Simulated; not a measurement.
Records of electronic-structure calculations.

**V in Al(100), 2x2: scattering by a point defect**

The cell holds 48 atoms: 47 Al and 1 V. Its edges and angles: a = 5.725 Å, b = 5.725 Å, c = 24.288 Å, α = 90.0°, β = 90.0°, γ = 90.0°. It derives from Al. Regions: lead, 24 atoms (24 Al); scattering region, 24 atoms (23 Al and 1 V). The structure is stacked along c, and the current runs across the ab planes.

```yaml
method: plane-wave DFT, PBE, PAW files, collinear spin; relaxation with the lead's layers held; PAW set soft_1 (and 2 further levels or steps)
program: unnamed code
settings_of_one_run: cutoff 420 eV, 4×4×1 k-mesh, Fermi-Dirac occupations, smearing width 0.1 eV, face Al(100), defect V, site substitutional, lateral cell 2x2, PAW set soft 1, starting moments on V, summing to 1 μB
cost: 3 runs, 11 min in all on 4 threads of Intel Xeon Platinum 8488C (Sapphire Rapids), shared host (the runs of this entry)
notes: The run is spin-polarised, with a total moment of 0.97 μB a cell (absolute 1.40). The program’s warnings: symmetry narrowed by constraints. One magnetic start was tried, and the two spins conduct in parallel without mixing.
share_of_channels_that_pass_rigid: 0.610
area_resistance_rigid: 0.416 fΩ m²
resistivity_per_at_from_the_area_resistance_times_3_over_4_rigid: 6.17 µΩ cm
share_of_channels_that_pass_relaxed: 0.612
area_resistance_relaxed: 0.422 fΩ m²
resistivity_per_at_from_the_area_resistance_times_3_over_4_relaxed: 6.26 µΩ cm
```

The plane of defects adds 0.42 fΩ m². Scaled to one atomic per cent that is 8.3 µΩ cm as it stands and 6.3 with the factor 3/4 for isotropic scattering on a spherical Fermi surface; with the reflection in place of the resistance taken as linear in the density it would be 3.8. These are rough estimates of the dilute value, not bounds. One V in each 2x2 cell reflects 39 % of the lead's channels.

[Logs are printed without paths, hosts, clocks, repeated set-up lines and the standing remarks that a program may print on its own settings, such as how far it seeks lower states.]

[Hosts, paths, dates, database ids (printed as entryN), source tags and the programs' standing remarks are cut or masked in the printed files.]
